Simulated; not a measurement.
## Thickness series of a TiB2/Be2C/TiB2 junction

Wanted: T(E), the conductance and its decay constant for TiB2/Be2C/TiB2. Both electrodes are TiB2 AlB2(0001); the barrier is Be2C fluorite(111) (whole trilayers). In the first transport cell, after relaxation, the nearest pair of electrode and barrier is B–C at 1.99 Å, along the normal, at the lower face and B–C at 1.99 Å, along the normal, at the upper one. All share a net of side 3.03 Å, which strains the lower electrode by +0.0 % and the barrier by -1.0 %, against typed lattice constants near PBE's. The first steps treat the bulk electrodes alone.

Main program and level: unnamed code; PBE DFT, plane waves, PAW files, in the first sound run; inputs show where later runs differ.

### Step 1. The structure

The structure is hexagonal, space group P6/mmm (No. 191). The conventional cell has a = 3.030 Å, b = 3.030 Å, c = 3.230 Å, α = 90.00°, β = 90.00°, γ = 120.00°. Ti has 12 B at 2.38 Å nearest. Nearest to B lie 3 B at 1.75 Å and 6 Ti at 2.38 Å. Farther neighbours are not listed.

### Step 2. The strained electrode

The electrode is held to the junction's net and relaxed along the normal; its spacing is used for the ideal lead layers.

Input file input.yaml:

```yaml
crystal:
  lattice:
    - [3.03, 0.0, 0.0]
    - [-1.515, 2.6240569735, 0.0]
    - [0.0, 0.0, 3.23]
  atoms:
    - { symbol: Ti, position: [0.0, 0.0, 0.0] }
    - { symbol: B, position: [0.3333333333, 0.6666666667, 0.5] }
    - { symbol: B, position: [0.6666666667, 0.3333333333, 0.5] }
kpoints:
  mp_grid: { grid: [12, 12, 10] }
scf:
  occupations: { method: fermi_dirac, width: 0.1 }
  max_iter: 150
hamiltonian:
  xc: pbe
relax:
  f_tol: 0.01
  max_steps: 40
  cell: { fix: [a, b, angles] }
```

Launch:

```sh
$ dft run input.yaml --threads 4 --pin off --max-ram 12288MiB --backend cpu --events-out ev --progress --plain --runs-dir out
```

Numbers of over 12 decimals in the logs are rounded to 6 here.

Output:

```text
Engine: dft, aarch64-unknown-linux-gnu
Pseudopotentials: kind: paw
Pseudopotential: Ti, paw, valence charge 12, recommended cutoff 420 eV (normal), Ti.paw
Pseudopotential: B, paw, valence charge 3, recommended cutoff 420 eV (normal), B.paw
Functional definition: PBE
  parameter kappa = 0.804
  parameter beta = 0.066725
  exchange = pbe_x(kappa = kappa, mu = beta*pi^2/3)
  correlation = pbe_c(beta = beta)
Crystal: 3 atoms, lattice volume = 25.681 Å³
Basis set: ecut = 420 eV, 503 PW (Γ), exchange–correlation on 48×48×48 points (8 copies of the dense FFT grid, shifted against one another)
Bands: 13, of which v1, the nominal top of the filled ones, is band 9 counted from 1 (8 counted from 0)
Symmetry: 24 space group operations
Space group: P6/mmm (ITA 191), of the structure as read, at distance tolerance 3.0e-5 Å
k-points: 114 of 1440
Non-local potential: Ti, projectors of the file, l = 0: 3, l = 1: 2, l = 2: 3, l = 3: 1
Non-local potential: B, projectors of the file, l = 0: 2, l = 1: 2, l = 2: 1
PAW form: soft (Blöchl's): semilocal exchange-correlation on the pseudo side does not see the compensation charge
PAW one-centre angular grid: Ti, 590 points (default); XC on 64 Gauss nodes
PAW one-centre angular grid: B, 110 points (default); XC on 64 Gauss nodes
Initial density: superposition of atomic densities (neutral atoms: chi_scale 0, normalization atom), corrected by the library's trained network
Initial wavefunctions: pseudopotential atomic-orbital guess
Functional: x = pbe(κ = 0.804, μ = 0.219515), c = pbe(β = 0.066725)
SCF iter   1: F=—  HF=-2814.701163 eV  |F-HF|=—  |Δ(HF+E_count)|=         —  Δρ=2.97e-3  dr2=1.83e-3  ethr=1.77e-3  ⟨swp⟩=4.4  Hψ=7277  notcnv=0
preconditioner: auto → none  [metal: Δε(μ)=0.032 eV  Ē_g=8.106 eV  σ=0.100 eV  W_gap=0.08  n_scr=8 (ndim 8)  ℏωp=23.2 eV  f_vac=0.000  D(μ)=0.37/eV (n_scr^D=0)  sad-step TF]
SCF iter   2: F=—  HF=-2814.700534 eV  |F-HF|=—  |Δ(HF+E_count)|=   6.29e-4  Δρ=1.61e-3  dr2=5.87e-4  ethr=1.01e-5  ⟨swp⟩=1.3  Hψ=2534  notcnv=0
SCF iter   3: F=—  HF=-2814.700415 eV  |F-HF|=—  |Δ(HF+E_count)|=   1.19e-4  Δρ=1.35e-4  dr2=4.48e-6  ethr=3.26e-6  ⟨swp⟩=2.7  Hψ=2236  notcnv=0
SCF iter   4: F=—  HF=-2814.700408 eV  |F-HF|=—  |Δ(HF+E_count)|=   7.00e-6  Δρ=2.91e-5  dr2=1.94e-7  ethr=2.49e-8  ⟨swp⟩=2.7  Hψ=2446  notcnv=0
iter 5 did not close the SCF: its close was put off for the readings that it lacked (scf_convergence_deferred on its scf_iter line)
SCF iter   5: F=-2814.700408 eV  HF=-2814.700408 eV  |F-HF|=1.13e-9  |Δ(HF+E_count)|=   3.69e-8  Δρ=3.77e-6  dr2=3.62e-9  ethr=1.08e-9  ⟨swp⟩=2.9  Hψ=2615  notcnv=0
SCF iter   6: F=-2814.700408 eV  HF=-2814.700408 eV  |F-HF|=3.64e-12  |Δ(HF+E_count)|=  3.94e-10  Δρ=5.18e-7  dr2=4.56e-11  ethr=2.01e-11  ⟨swp⟩=1.4  Hψ=4393  notcnv=0
SCF 1 converged in 6 iterations: F = -2814.700408 eV  dr2 = 4.56e-11
  greatest PAW one-centre occupation: 0.999 electrons in one spin orbital (limit 2), on the Ti atom at site 0 (counted from 0), in its partial waves of l = 0
relax step   1: F+E_penalty+E_count = -2814.70040820 eV  Δ(F+E_penalty+E_count) = +0.000e0 eV  max|allowed force component| = 5.551e-17 eV/Å  Δτ_max = 0.0000 Å  P = +0.017 GPa  Ω = 25.681 Å³  fix = [a, b, alpha, beta, gamma]  reactions: a +0.340, b +0.340 GPa  (6 SCF iters, dr2 threshold 1.00e-7 eV, accepted)
Crystal: 3 atoms, lattice volume = 25.646 Å³
Initial density: handed on by an earlier stage of this run
Initial wavefunctions: those handed on with the density
iter 1 solved again at ethr=7.87e-8 eV; its pass at ethr=3.10e-3 eV (dr2=1.42e-5 eV) is discarded
SCF iter   1: F=—  HF=-2814.700535 eV  |F-HF|=—  |Δ(HF+E_count)|=         —  Δρ=1.86e-4  dr2=1.46e-5  ethr=7.87e-8  ⟨swp⟩=2.0  Hψ=9355  notcnv=0
preconditioner: auto → none  [metal: Δε(μ)=0.036 eV  Ē_g=8.096 eV  σ=0.100 eV  W_gap=0.09  n_scr=8 (ndim 8)  ℏωp=23.2 eV  f_vac=0.000  D(μ)=0.38/eV (n_scr^D=0)]
SCF iter   2: F=—  HF=-2814.700524 eV  |F-HF|=—  |Δ(HF+E_count)|=   1.06e-5  Δρ=6.70e-5  dr2=1.64e-6  ethr=7.87e-8  ⟨swp⟩=2.1  Hψ=1695  notcnv=0
iter 3 did not close the SCF: its close was put off for the readings that it lacked (scf_convergence_deferred on its scf_iter line)
SCF iter   3: F=-2814.700524 eV  HF=-2814.700524 eV  |F-HF|=3.27e-9  |Δ(HF+E_count)|=   3.75e-7  Δρ=1.07e-5  dr2=1.60e-8  ethr=9.11e-9  ⟨swp⟩=2.0  Hψ=1666  notcnv=0
iter 4 did not close the SCF: its close was put off for the readings that it lacked (scf_convergence_deferred on its scf_iter line)
SCF iter   4: F=-2814.700524 eV  HF=-2814.700524 eV  |F-HF|=4.09e-12  |Δ(HF+E_count)|=  6.30e-10  Δρ=1.94e-6  dr2=3.73e-10  ethr=8.87e-11  ⟨swp⟩=2.6  Hψ=2218  notcnv=0
iter 5 did not close the SCF: its close was put off for the readings that it lacked (scf_convergence_deferred on its scf_iter line)
SCF iter   5: F=-2814.700524 eV  HF=-2814.700524 eV  |F-HF|=1.55e-11  |Δ(HF+E_count)|=  9.50e-11  Δρ=3.45e-7  dr2=2.75e-11  ethr=2.07e-12  ⟨swp⟩=2.6  Hψ=2571  notcnv=0
SCF iter   6: F=-2814.700524 eV  HF=-2814.700524 eV  |F-HF|=1.36e-12  |Δ(HF+E_count)|=  9.09e-13  Δρ=3.52e-8  dr2=2.40e-13  ethr=1.00e-12  ⟨swp⟩=1.0  Hψ=3420  notcnv=0
SCF 2 converged in 6 iterations: F = -2814.700524 eV  dr2 = 2.40e-13
relax step   2: F+E_penalty+E_count = -2814.70052411 eV  Δ(F+E_penalty+E_count) = -1.159e-4 eV  max|allowed force component| = 2.220e-16 eV/Å  Δτ_max = 0.0000 Å  P = +0.323 GPa  Ω = 25.646 Å³  energy of the carried Pulay correction = +4.605e-5 eV  fix = [a, b, alpha, beta, gamma]  reactions: a +0.484, b +0.484 GPa  (6 SCF iters, dr2 threshold 3.00e-7 eV, accepted)
Initial wavefunctions: pseudopotential atomic-orbital guess (no wavefunctions were taken with the density)
iter 1 solved again at ethr=1.80e-9 eV; its pass at ethr=3.10e-3 eV (dr2=3.23e-7 eV) is discarded
SCF iter   1: F=—  HF=-2814.700481 eV  |F-HF|=—  |Δ(HF+E_count)|=         —  Δρ=4.93e-6  dr2=7.65e-10  ethr=1.80e-9  ⟨swp⟩=3.1  Hψ=11719  notcnv=0
preconditioner: auto → none  [metal: Δε(μ)=0.037 eV  Ē_g=8.094 eV  σ=0.100 eV  W_gap=0.09  n_scr=8 (ndim 8)  ℏωp=23.2 eV  f_vac=0.000  D(μ)=0.38/eV (n_scr^D=0)]
SCF iter   2: F=—  HF=-2814.700474 eV  |F-HF|=—  |Δ(HF+E_count)|=   7.22e-6  Δρ=2.51e-6  dr2=1.73e-10  ethr=4.25e-12  ⟨swp⟩=2.0  Hψ=2529  notcnv=0
iter 3 did not close the SCF: its close was put off for the readings that it lacked (scf_convergence_deferred on its scf_iter line)
SCF iter   3: F=-2814.700474 eV  HF=-2814.700474 eV  |F-HF|=3.64e-12  |Δ(HF+E_count)|=   1.08e-9  Δρ=1.73e-7  dr2=1.66e-12  ethr=1.00e-12  ⟨swp⟩=2.0  Hψ=2050  notcnv=0
iter 4 did not close the SCF: its close was put off for the readings that it lacked (scf_convergence_deferred on its scf_iter line)
SCF iter   4: F=-2814.700474 eV  HF=-2814.700474 eV  |F-HF|=0.00e0  |Δ(HF+E_count)|=  3.18e-12  Δρ=4.85e-8  dr2=1.37e-13  ethr=1.00e-12  ⟨swp⟩=1.0  Hψ=1482  notcnv=0
iter 5 did not close the SCF: its close was put off for the readings that it lacked (scf_convergence_deferred on its scf_iter line)
SCF iter   5: F=-2814.700474 eV  HF=-2814.700474 eV  |F-HF|=9.09e-13  |Δ(HF+E_count)|=  4.55e-13  Δρ=7.68e-9  dr2=1.04e-14  ethr=1.00e-12  ⟨swp⟩=1.0  Hψ=1482  notcnv=0
iter 6 did not close the SCF: its close was put off for the readings that it lacked (scf_convergence_deferred on its scf_iter line)
SCF iter   6: F=-2814.700474 eV  HF=-2814.700474 eV  |F-HF|=4.55e-13  |Δ(HF+E_count)|=  4.55e-13  Δρ=1.65e-9  dr2=1.75e-16  ethr=1.00e-12  ⟨swp⟩=1.0  Hψ=1482  notcnv=0
SCF iter   7: F=-2814.700474 eV  HF=-2814.700474 eV  |F-HF|=0.00e0  |Δ(HF+E_count)|=  4.55e-13  Δρ=5.82e-10  dr2=1.76e-17  ethr=1.00e-12  ⟨swp⟩=1.6  Hψ=3553  notcnv=0
SCF 3 converged in 7 iterations: F = -2814.700474 eV  dr2 = 1.76e-17
relax step   3: F+E_penalty+E_count = -2814.70047404 eV  Δ(F+E_penalty+E_count) = +5.007e-5 eV  max|allowed force component| = 1.480e-16 eV/Å  Δτ_max = 0.0000 Å  P = +0.321 GPa  Ω = 25.646 Å³  fix = [a, b, alpha, beta, gamma]  reactions: a +0.483, b +0.483 GPa  stress off target by 2.40e-3 GPa on what of the cell is left free  SCF on the basis re-selected at this cell (its energy is not comparable with the rows above)  (7 SCF iters)
basis re-selected at this cell: Δ(F+E_penalty+E_count) = +5.007e-5 eV, ΔP = -0.002 GPa vs the last step (what re-selecting the basis moved, of the pressure what is left beyond the Pulay correction that the steps carried, after the strain that the cell walked since its last selection, with what the two solves' SCF thresholds leave and, on support functions, any second-order correction that the steps lacked; it is no m [...]
SCF converged after 7 iterations
Free energy (F): -2814.700474 eV
Harris-Foulkes:  -2814.700474 eV  (|F-HF|=0.00e0)
Internal energy: -2814.688096 eV  (E = F + TS)
E sigma→0 (E₀):  -2814.694285 eV
Entropy (-TS):   -0.012379 eV (-4.126 meV/atom)
Fermi energy:    15.184363 eV
--- Per-component energies (eV) ---
  E_band       = -93.541508
  E_kinetic    = 376.028013
  E_local      = -787.221594  (includes V_loc(G=0)·N_el)
  E_nonlocal   = 28.806091
  E_hartree    = 333.782520
  E_xc         = -165.115856
  E_vxc        = -202.821620  (∫ρ·V_xc dr)
  E_paw        = -1204.613284  (= ΣΔE_a)
  E_vpaw       = -175.897539  (= ΣTr[D̂ρ^β])
  E_aug_tail   = 0.000100  (compensation charges beyond the density's cutoff)
  E_ewald      = -1396.354087
  E_smearing   = -0.012379  (= −TS)
  E_closure    = 0.000000  (closes the sum)
  Σ components = -2814.700474   (vs F -2814.700474, Δ=0.00e0)
--- Forces (eV/Å), atoms counted from 1 ---
  atom   1  Ti    -0.00000000     0.00000000     0.00000000
  atom   2  B     -0.00000000    -0.00000000     0.00000000
  atom   3  B     -0.00000000     0.00000000    -0.00000000
  max |Σ_I F_I| component: 1.11e-16 eV/Å
--- Stress (GPa, compression-positive) ---
        0.482741       0.000000      -0.000000
       -0.000000       0.482741      -0.000000
       -0.000000       0.000000      -0.002402
  P = ⅓ Tr σ = 0.3210 GPa (3.210 kbar)
--- Relaxed structure (2 steps of the walk, 2 accepted, 1 SCFs on fresh bases) ---
  F+E_penalty+E_count = -2814.70047404 eV   max|allowed force component| = 1.480e-16 eV/Å   (the final SCF, on the basis selected at the relaxed cell)
  cell:  # Å, volume = 25.6458 Å³
    - [3.030000, 0, 0]
    - [-1.515000, 2.624057, 0]
    - [0, 0, 3.225518]
  atoms:
    - { symbol: Ti, position: [0, 0, 0] }
    - { symbol: B, position: [0.333333, 0.666667, 0.500000] }
    - { symbol: B, position: [0.666667, 0.333333, 0.500000] }
```

Run time: 2.8 s. Hardware: 4 threads of Arm Neoverse V2, shared host; peak memory 0.49 GiB.

Relaxation path:

```
step  energy less that of the first step (eV)  largest force component (eV/Å)  pressure (GPa)  volume (Å³)
   1                                   0.0000                          0.0000            0.02        25.68
   2                                  -0.0001                          0.0000            0.32        25.65
  3*                                  -0.0001                          0.0000            0.32        25.65
```

Relaxation steps marked * repeat the geometry before them on a plane-wave basis chosen anew for their cell, so energy and pressure can jump there.

The run keeps the 24 symmetry operations that it works with, so distortions that break them were not tested.

```csv
"conventional cell, symmetrised",before,after,change
a (Å),3.030,3.030,+0.0 %
b (Å),3.030,3.030,+0.0 %
c (Å),3.230,3.226,-0.1 %
volume (Å³/atom),8.56,8.55,-0.1 %
```

The relaxed structure:

```xyz
3
Lattice="3.0300 0.0000 0.0000 -1.5150 2.6241 0.0000 0.0000 0.0000 3.2255" Properties=species:S:1:pos:R:3 pbc="T T T"
Ti    0.0000    0.0000    0.0000
B     0.0000    1.7494    1.6128
B     1.5150    0.8747    1.6128
```

Numbers from this step:

| Property | Result |
| --- | --- |
| free energy | -2814.7005 eV |
| Fermi energy | 15.18 eV |
| pressure | 0.3210 GPa |

The cell shrank by 0.1 % in volume.

(Part 1 of 6 ends here.)

[Logs are printed without paths, hosts, clocks, repeated set-up lines and the standing remarks that a program may print on its own settings, such as how far it seeks lower states.]

[Hosts, paths, dates, database ids (printed as entryN), source tags and the programs' standing remarks are cut or masked in the printed files.]
